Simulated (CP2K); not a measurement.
# NEXAFS of 2-methylpyrimidine from linear-response TDDFT

Where do the core excitations of 2-methylpyrimidine lie (N K edge), and which settings decide that?

Main program and level: CP2K 2026.2; linear-response TDDFT with core-valence separation, all-electron GAPW.

## 1. Set-up

Bond lengths: C1–C2 1.496 Å, C2–N3 1.347 Å, N3–C4 1.346 Å, C4–C5 1.374 Å, C5–C6 1.374 Å, C2–N7 1.347 Å, C6–N7 1.346 Å, C1–H8 1.094 Å, C1–H9 1.094 Å, C1–H10 1.094 Å, C4–H11 1.086 Å, C5–H12 1.080 Å, C6–H13 1.086 Å. Angles: C1–C2–N3 117.7°, C1–C2–N7 117.7°, N3–C2–N7 124.6°, C2–C1–H8 110.6°, C2–C1–H9 110.6°, C2–C1–H10 109.7°, H8–C1–H9 108.2°, H8–C1–H10 108.8°, H9–C1–H10 108.8°, C2–N3–C4 116.4°, N3–C4–C5 123.6°, N3–C4–H11 115.2°, C5–C4–H11 121.2°, C4–C5–C6 115.5°.

## 2. Geometry

The start structure is a rough guess, built from the bonding pattern.

The input, run.inp:

```
&GLOBAL
  PROJECT mol
  RUN_TYPE GEO_OPT
  PRINT_LEVEL LOW
  PREFERRED_DIAG_LIBRARY SCALAPACK
&END GLOBAL
&MOTION
  &GEO_OPT
    OPTIMIZER BFGS
    MAX_ITER 60
    MAX_FORCE 6.0E-4
    MAX_DR 6.0E-3
    RMS_DR 3.0E-3
  &END GEO_OPT
&END MOTION
&FORCE_EVAL
  &DFT
    BASIS_SET_FILE_NAME BASIS_MOLOPT_UZH
    POTENTIAL_FILE_NAME POTENTIAL_UZH
    CHARGE 0
    &MGRID
      CUTOFF 320
      REL_CUTOFF 40
    &END MGRID
    &SCF
      EPS_SCF 1.0E-6
      MAX_SCF 60
    &END SCF
    &XC
      &XC_FUNCTIONAL PBE
      &END XC_FUNCTIONAL
    &END XC
  &END DFT
  &SUBSYS
    &CELL
      ABC 13 13 13
      PERIODIC XYZ
    &END CELL
    &TOPOLOGY
      &CENTER_COORDINATES
      &END CENTER_COORDINATES
    &END TOPOLOGY
    &COORD
      C     2.212300   -0.199700    0.126100
      C     0.725700   -0.067900    0.019800
      N     0.217200    1.169600   -0.136500
      C    -1.124400    1.260800   -0.200900
      C    -1.964900    0.177700   -0.109100
      C    -1.346600   -1.038000    0.058400
      N    -0.010900   -1.190300    0.129700
      H     2.541300   -1.170900   -0.256000
      H     2.710900    0.583000   -0.453800
      H     2.516000   -0.110900    1.173100
      H    -1.514500    2.265700   -0.331800
      H    -3.039500    0.275500   -0.163100
      H    -1.922600   -1.954600    0.144200
    &END COORD
    &KIND C
      BASIS_SET TZV2P-MOLOPT-PBE-GTH-q4
      POTENTIAL GTH-PBE-q4
    &END KIND
    &KIND N
      BASIS_SET TZV2P-MOLOPT-PBE-GTH-q5
      POTENTIAL GTH-PBE-q5
    &END KIND
    &KIND H
      BASIS_SET TZV2P-MOLOPT-PBE-GTH-q1
      POTENTIAL GTH-PBE-q1
    &END KIND
  &END SUBSYS
&END FORCE_EVAL
```

Command:

```bash
$ OMP_NUM_THREADS=2 cp2k.psmp -i run.inp -o run.out
```

Numbers of over 12 decimals in the logs are rounded to 6 here.

What it wrote:

```text
 [... set-up and first SCF ...]
    17 DIIS/Diag.  0.69E-06    1.5     0.00000079       -51.8854821815  1.42E-14
  *** SCF run converged in    17 steps ***
  Electronic density on regular grids:        -36.0000000001       -0.0000000001
  Core density on regular grids:               35.9999999975       -0.0000000025
  Total charge density on r-space grids:       -0.0000000025
  Total charge density g-space grids:          -0.0000000025
  Overlap energy of the core charge distribution:               3.00198e-06
[...]
Total charge density on r-space grids:       -0.0000000023
  Total charge density g-space grids:          -0.0000000023
  Overlap energy of the core charge distribution:               2.46434e-06
  Self energy of the core charge distribution:               -124.791425
  Core Hamiltonian energy:                                     38.357559
  Hartree energy:                                              50.418642
  Exchange-correlation energy:                                -15.871738
  Total energy:                                               -51.886960
 ENERGY| Total FORCE_EVAL ( QS ) energy [hartree]            -51.886960
```

Wall time 4.5 min (2 threads of Arm Neoverse V1, shared host); peak memory 1.2 GiB.

The optimisation converged. Bond lengths (Å): C1–C2 1.501, C2–N3 1.350, C2–N7 1.349, N3–C4 1.342, C4–C5 1.394, C5–C6 1.394, C6–N7 1.343, C–H 1.089 to 1.101.

## 3. N K edge, PBEh(45%), aug-cc-pVDZ

One atom of each bonding pattern is excited: N3 (bonded to 2 C), counted 2 times.

The input, run.inp:

```
&GLOBAL
  PROJECT mol
  RUN_TYPE ENERGY
  PRINT_LEVEL LOW
  PREFERRED_DIAG_LIBRARY SCALAPACK
&END GLOBAL
&FORCE_EVAL
  &DFT
    BASIS_SET_FILE_NAME EMSL_BASIS_SETS
    POTENTIAL_FILE_NAME POTENTIAL
    AUTO_BASIS RI_XAS MEDIUM
    CHARGE 0
    &MGRID
      CUTOFF 300
      REL_CUTOFF 50
      NGRIDS 5
    &END MGRID
    &QS
      METHOD GAPW
    &END QS
    &POISSON
      PERIODIC NONE
      PSOLVER WAVELET
    &END POISSON
    &SCF
      SCF_GUESS ATOMIC
      EPS_SCF 1.0E-07
      MAX_SCF 60
    &END SCF
    &XC
      &XC_FUNCTIONAL
        &HYB_GGA_XC_PBEH
          _BETA 0.45
        &END HYB_GGA_XC_PBEH
      &END XC_FUNCTIONAL
      &HF
        FRACTION 0.45
        &MEMORY
          MAX_MEMORY 4800
        &END MEMORY
      &END HF
    &END XC
    &XAS_TDP
      &DONOR_STATES
        DEFINE_EXCITED BY_INDEX
        ATOM_LIST 3
        STATE_TYPES 1s
        N_SEARCH 7
        LOCALIZE
      &END DONOR_STATES
      TAMM_DANCOFF T
      N_EXCITED 30
      GRID N 150 200
      &KERNEL
        RI_REGION 3
        &XC_FUNCTIONAL
          &HYB_GGA_XC_PBEH
            _BETA 0.45
          &END HYB_GGA_XC_PBEH
        &END XC_FUNCTIONAL
        &EXACT_EXCHANGE
          FRACTION 0.45
        &END EXACT_EXCHANGE
      &END KERNEL
    &END XAS_TDP
    &LOCALIZE
    &END LOCALIZE
  &END DFT
  &SUBSYS
    &CELL
      ABC 14 14 14
      PERIODIC NONE
    &END CELL
    &TOPOLOGY
      &CENTER_COORDINATES
      &END CENTER_COORDINATES
    &END TOPOLOGY
    &COORD
      C     2.214219   -0.179831    0.109537
      C     0.721889   -0.058776    0.002950
      N     0.207086    1.177653   -0.164335
      C    -1.130999    1.270831   -0.203385
      C    -1.964458    0.159992   -0.085189
      C    -1.329846   -1.072790    0.061587
      N     0.006275   -1.197007    0.107591
      H     2.546432   -1.161747   -0.244634
      H     2.709660    0.622983   -0.446896
      H     2.512330   -0.088449    1.165485
      H    -1.539615    2.276343   -0.334925
      H    -3.048861    0.250057   -0.113588
      H    -1.904113   -1.999258    0.145802
    &END COORD
    &KIND C
      BASIS_SET aug-cc-pVDZ
      POTENTIAL ALL
    &END KIND
    &KIND N
      BASIS_SET aug-cc-pVDZ
      POTENTIAL ALL
    &END KIND
    &KIND H
      BASIS_SET aug-cc-pVDZ
      POTENTIAL ALL
    &END KIND
  &END SUBSYS
&END FORCE_EVAL
```

What it wrote:

```text
[banner, memory and clock lines left out]
 [... set-up lines ...]
 [... banner ...]
 TOTAL NUMBERS AND MAXIMUM NUMBERS
  Total number of            - Atomic kinds:                                   3
                             - Atoms:                                         13
                             - Shell sets:                                    86
                             - Shells:                                        93
                             - Primitive Cartesian functions:                161
                             - Cartesian basis functions:                    229
                             - Spherical basis functions:                    215
  Maximum angular momentum of the orbital basis functions:                     2
 SCF PARAMETERS         Density guess:                                    ATOMIC
                        max_scf:                                              60
                        max_scf_history:                                       0
                        max_diis:                                              4
                        eps_scf:                                        1.00E-07
                        eps_scf_history:                                0.00E+00
                        eps_diis:                                       1.00E-01
                        eps_eigval:                                     1.00E-05
                        level_shift [a.u.]:                             0.000000
                        Mixing method:                           DIRECT_P_MIXING
                        No outer SCF
 Extrapolation method: initial_guess
 Number of electrons:                                                         50
 Number of occupied orbitals:                                                 25
 Number of molecular orbitals:                                                25
 Number of orbital functions:                                                215
 Number of independent orbital functions:                                    215
 SCF WAVEFUNCTION OPTIMIZATION
  Step     Update method      Time    Convergence         Total energy    Change
     1 P_Mix/Diag. 0.40E+00   23.6     1.20869537      -305.4940756478 -3.05E+02
     2 P_Mix/Diag. 0.40E+00    4.6     0.68939623      -304.3738060673  1.12E+00
     3 P_Mix/Diag. 0.40E+00    4.7     0.39775734      -303.8649240695  5.09E-01
     4 P_Mix/Diag. 0.40E+00    4.6     0.22881750      -303.6219835081  2.43E-01
     5 P_Mix/Diag. 0.40E+00    4.6     0.13155098      -303.4994140094  1.23E-01
     6 P_Mix/Diag. 0.40E+00    4.6     0.07539794      -303.4344752605  6.49E-02
     7 DIIS/Diag.  0.28E-02    4.6     0.07347448      -303.3987119454  3.58E-02
     8 DIIS/Diag.  0.25E-03    4.6     0.00045985      -303.3498723667  4.88E-02
     9 DIIS/Diag.  0.91E-04    4.6     0.00034407      -303.3498726971 -3.30E-07
    10 DIIS/Diag.  0.76E-04    4.6     0.00030283      -303.3498727314 -3.43E-08
    11 DIIS/Diag.  0.18E-04    4.7     0.00006786      -303.3498727505 -1.91E-08
    12 DIIS/Diag.  0.77E-05    4.6     0.00000589      -303.3498727518 -1.29E-09
    13 DIIS/Diag.  0.58E-05    4.6     0.00000466      -303.3498727519 -7.06E-11
    14 DIIS/Diag.  0.13E-05    4.6     0.00000155      -303.3498727519 -2.50E-11
    15 DIIS/Diag.  0.82E-06    4.7     0.00000070      -303.3498727519 -2.61E-12
    16 DIIS/Diag.  0.25E-06    4.6     0.00000040      -303.3498727519 -9.66E-13
    17 DIIS/Diag.  0.86E-07    4.6     0.00000019      -303.3498727519  2.27E-13
    18 DIIS/Diag.  0.81E-07    4.6     0.00000007      -303.3498727519 -2.84E-13
  *** SCF run converged in    18 steps ***
  Electronic density on regular grids:        -36.9319401312       13.0680598688
  Core density on regular grids:               50.0000000000       -0.0000000000
  Hard and soft densities (Lebedev):         -262.2590717901     -249.1910115370
  Total Rho_soft + Rho1_hard - Rho1_soft      -50.0000003844
  Total charge density (r-space):              -0.0000003844
  Total Rho_soft + Rho0_soft (g-space):        -0.0000004547
  Overlap energy of the core charge distribution:               8.68884e-06
  Self energy of the core charge distribution:               -249.625730
  Core Hamiltonian energy:                                    -48.696371
  Hartree energy:                                              95.947311
  Exchange-correlation energy:                                 -9.729159
  Hartree-Fock Exchange energy:                               -18.547766
  GAPW| Exc from hard and soft atomic rho1:                   -14.535923
  GAPW| local Eh = 1 center integrals:                        -58.162242
  Total energy:                                              -303.349873
  !===========================================================================!
  !                              XAS TDP                                      !
  !    Starting TDDFPT driven X-rays absorption spectroscopy calculations     !
  !===========================================================================!
  # Create and initialize the XAS_TDP environment
 LOCALIZE| The spread relative to a set of orbitals is computed
 LOCALIZE| Orbitals to be localized: Those with index between          1 and        7
 LOCALIZE| Spread defined by the Berry phase operator
 LOCALIZE| Optimal unitary transformation generated by Jacobi algorithm
  XAS_TDP| Reference calculation: Restricted Closed-Shell Kohn-Sham
  XAS_TDP| Tamm-Dancoff Approximation (TDA): On
  XAS_TDP| Transition Dipole Representation: VELOCITY
  XAS_TDP| EPS_PGF_XAS: 1.0E-05 (= EPS_PGF_ORB)
  XAS_TDP| EPS_FILTER: 1.0E-10
  XAS_TDP| Radial Grid(s) Info: Kind,  na,  nr
                                   N, 150, 200
  XAS_TDP| RI Region's Radius:  3.00 Ang
  XAS_TDP| XC Kernel Functional(s) used for the kernel:
 [... set-up lines ...]
  XAS_TDP| Exact Exchange Kernel: Yes
  EXACT_EXCHANGE| Scale: 0.450
  EXACT_EXCHANGE| Potential : Coulomb
  EXACT_EXCHANGE| EPS_SCREENING: 1.0E-08
  XAS_TDP| Overlap matrix occupation:  1.00
  # Localizing core orbitals for better identification
    Spread Functional     sum_in -w_i ln(|z_in|^2)    sum_in w_i(1-|z_in|^2)
                          sum_in w_i(1-|z_in|^2)/n
    Initial Spread (Berry) :                 0.8404503700        0.8390648980
                                             0.1198664140
    Localization by iterative Jacobi rotation
    Localization  for spin   1 converged in      2 iterations
    Spread Functional     sum_in -w_i ln(|z_in|^2)    sum_in w_i(1-|z_in|^2)
                          sum_in w_i(1-|z_in|^2)/n
    Total Spread (Berry) :                   0.6339728770        0.6334232413
                                             0.0904890345
  # Diagonalize localized MOs wrt the KS matrix in the subspace of each excited
    atom for better donor state identification.
  # Assign the relevant subset of the    7  lowest energy MOs to excited atoms
                    Associated    Associated        Distance to   MO spread (Ang^2)
  Spin  MO index    atom index     atom kind    MO center (Ang)   -w_i ln(|z_ij|^2)
     1         1             3             N          1.788E-04           1.985E-02
  # Integrating the xc kernel on the atomic grids ...
      Excited atom, natoms in RI_REGION:
                 3                   10
  # Computing the RI 3-center Coulomb integrals ...
  # Computing the RI 3-center Exchange integrals for batch    1(/   1) of 1 atoms of kind: N
  # Start of calculations for donor state of type 1s for atom   3 of kind N
    The following localized MO(s) have been associated with the donor state(s)
    based on the overlap with the components of a minimal STO basis:
                                             Spin   MO index     overlap(sum)
                                                1          1          0.99141
    The next best overlap for spin 1 is 0.00000 for MO with index    1
    Mulliken population analysis retricted to the associated MO(s) yields:
                                                  Spin  MO index     charge
                                                     1         1      0.991
    Calculations done:
    First singlet XAS excitation energy (eV):                394.874632
  !===========================================================================!
  !     End of TDDFPT driven X-rays absorption spectroscopy calculations      !
  !===========================================================================!
 ENERGY| Total FORCE_EVAL ( QS ) energy [hartree]           -303.349873
```

It took 1.8 min on 2 threads; peak memory 2.6 GiB.

215 basis functions. The leading line of an atom is its first one with 35 % of the strongest within 2.5 eV of its lowest line over the strength cut. The first lines with a strength over 0.0015, states within 0.01 eV together:

| atom | energy (eV) | states | strength, one atom |
| --- | --- | --- | --- |
| N3 (bonded to 2 C), 2 alike | 394.88 | 1 | 0.0485 |
|  | 399.98 | 1 | 0.0016 |
|  | 400.70 | 1 | 0.0018 |
|  | 401.07 | 1 | 0.0021 |
|  | 401.42 | 1 | 0.0029 |
|  | 401.50 | 1 | 0.0046 |
|  | 402.26 | 1 | 0.0026 |

On this uncorrected scale the thresholds (GW2X ionisation energy less its shift, from the run below) lie at N3 400.7 eV; lines above them are discretised continuum.

Broadened with Gaussians of full width 0.5 eV, alike atoms added (oscillator strength per eV; rows of zeros left out):

| E (eV) | sum |
| --- | --- |
| 394.25 | 0.003 |
| 394.50 | 0.039 |
| 394.75 | 0.153 |
| 395.00 | 0.153 |
| 395.25 | 0.039 |
| 395.50 | 0.003 |
| 396.75 | 0.001 |
| 397.00 | 0.002 |
| 397.25 | 0.001 |
| 399.25 | 0.001 |
| 399.50 | 0.001 |
| 399.75 | 0.005 |
| 400.00 | 0.008 |
| 400.25 | 0.008 |
| 400.50 | 0.009 |
| 400.75 | 0.012 |
| 401.00 | 0.014 |
| 401.25 | 0.023 |
| 401.50 | 0.031 |
| 401.75 | 0.018 |
| 402.00 | 0.013 |
| 402.25 | 0.030 |
| 402.50 | 0.030 |
| 402.75 | 0.016 |
| 403.00 | 0.019 |
| 403.25 | 0.032 |
| 403.50 | 0.047 |
| 403.75 | 0.075 |
| 404.00 | 0.054 |
| 404.25 | 0.039 |

## 4. GW2X correction, N K edge

Changed: GW2X switched on. The orbitals of the earlier run with this functional and basis are copied in, so most of the SCF is skipped.

run.inp, as its differences from that of step 3:

```diff
@@ -25,3 +25,3 @@
     &SCF
-      SCF_GUESS ATOMIC
+      SCF_GUESS RESTART
       EPS_SCF 1.0E-07
@@ -64,2 +64,4 @@
       &END KERNEL
+      &GW2X
+      &END GW2X
     &END XAS_TDP
```

What it wrote:

```text
 [... SCF ...]
 Total energy:                                              -303.349873
 [...]
  # Start of calculations for donor state of type 1s for atom   3 of kind N
    The following localized MO(s) have been associated with the donor state(s)
    based on the overlap with the components of a minimal STO basis:
                                             Spin   MO index     overlap(sum)
                                                1          1          0.99141
    The next best overlap for spin 1 is 0.00000 for MO with index    1
    Mulliken population analysis retricted to the associated MO(s) yields:
                                                  Spin  MO index     charge
                                                     1         1      0.991
    - GW2X correction for donor MO with spin  1 and MO index    1:
                             iteration                convergence (eV)
                                     1                       13.930587
                                     2                        3.957787
                                     3                        0.106536
                                     4                        0.000063
      Final GW2X shift for this donor MO (eV):   4.793993
    Calculations done:
    First singlet XAS excitation energy (eV):                399.668627
    Ionization potentials for XPS (GW2X):                    405.500345
  !===========================================================================!
  !     End of TDDFPT driven X-rays absorption spectroscopy calculations      !
  !===========================================================================!
 ENERGY| Total FORCE_EVAL ( QS ) energy [hartree]           -301.754282
```

It took 35 s on 2 threads; peak memory 2.7 GiB.

The closing ENERGY line (-301.754 Ha) differs from the SCF total energy (-303.350 Ha); it is printed after the GW2X step and isn't used here.

Against PBEh(45%) in aug-cc-pVDZ, the leading line moves by +4.79 eV, to 399.67 eV.

| atom | GW2X shift (eV) | core ionisation energy (eV) | leading line (eV) | term value (eV) |
| --- | --- | --- | --- | --- |
| N3 | 4.79 | 405.50 | 399.67 | 5.83 |

## 5. Another basis, N K edge

Changed: basis from aug-cc-pVDZ to 6-31G*.

run.inp, as its differences from that of step 3:

```diff
@@ -93,3 +93,3 @@
     &KIND C
-      BASIS_SET aug-cc-pVDZ
+      BASIS_SET 6-31G*
       POTENTIAL ALL
@@ -97,3 +97,3 @@
     &KIND N
-      BASIS_SET aug-cc-pVDZ
+      BASIS_SET 6-31G*
       POTENTIAL ALL
@@ -101,3 +101,3 @@
     &KIND H
-      BASIS_SET aug-cc-pVDZ
+      BASIS_SET 6-31G*
       POTENTIAL ALL
```

What it wrote:

```text
 [... SCF ...]
 Total energy:                                              -303.306998
 [...]
  # Start of calculations for donor state of type 1s for atom   3 of kind N
    The following localized MO(s) have been associated with the donor state(s)
    based on the overlap with the components of a minimal STO basis:
                                             Spin   MO index     overlap(sum)
                                                1          1          0.99699
    The next best overlap for spin 1 is 0.00000 for MO with index    1
    Mulliken population analysis retricted to the associated MO(s) yields:
                                                  Spin  MO index     charge
                                                     1         1      0.997
    Calculations done:
    First singlet XAS excitation energy (eV):                394.868739
  !===========================================================================!
  !     End of TDDFPT driven X-rays absorption spectroscopy calculations      !
  !===========================================================================!
 ENERGY| Total FORCE_EVAL ( QS ) energy [hartree]           -303.306998
```

Elapsed: 50 s, on 2 threads; peak memory 1.5 GiB.

Against PBEh(45%) in aug-cc-pVDZ, the leading line moves by -0.01 eV, to 394.87 eV. The next line of N3 over the strength cut lies 6.93 eV higher, against 5.10.

| atom | energy (eV) | states | strength, one atom |
| --- | --- | --- | --- |
| N3 (bonded to 2 C), 2 alike | 394.87 | 1 | 0.0484 |
|  | 401.80 | 1 | 0.0087 |
|  | 401.92 | 1 | 0.0016 |
|  | 402.50 | 1 | 0.0092 |

## 6. The N K edge level by level

| level | exact exchange (%) | N3 (eV) |
| --- | --- | --- |
| PBEh(45%) | 45 | 394.88 |
| PBEh(45%) + GW2X | 45 | 399.67 |

Leading lines.

## 7. Results

| Quantity | Value |
| --- | --- |
| N 1s ionisation energy, PBEh(45%) + GW2X | N3 405.50 eV |
| N K edge, leading lines, PBEh(45%) + GW2X | N3 399.67 eV |

**Reading.** Lines are vertical, at one geometry, with no vibrational structure. GW2X ionisation energies and lines can be off by 1 to 2 eV either way, and a good line position may hide errors that cancel. These values hold no scalar relativity, about 0.2 eV for N 1s. Rydberg lines, and the discretised continuum above threshold, depend on the basis and the box.

[Banner, clock and machine lines of the logs are left out without a mark of their own.]

[Logs are printed without paths, hosts, clocks, repeated set-up lines and the standing remarks that a program may print on its own settings, such as how far it seeks lower states.]

[Hosts, paths, dates, database ids (printed as entryN), source tags and the programs' standing remarks are cut or masked in the printed files.]
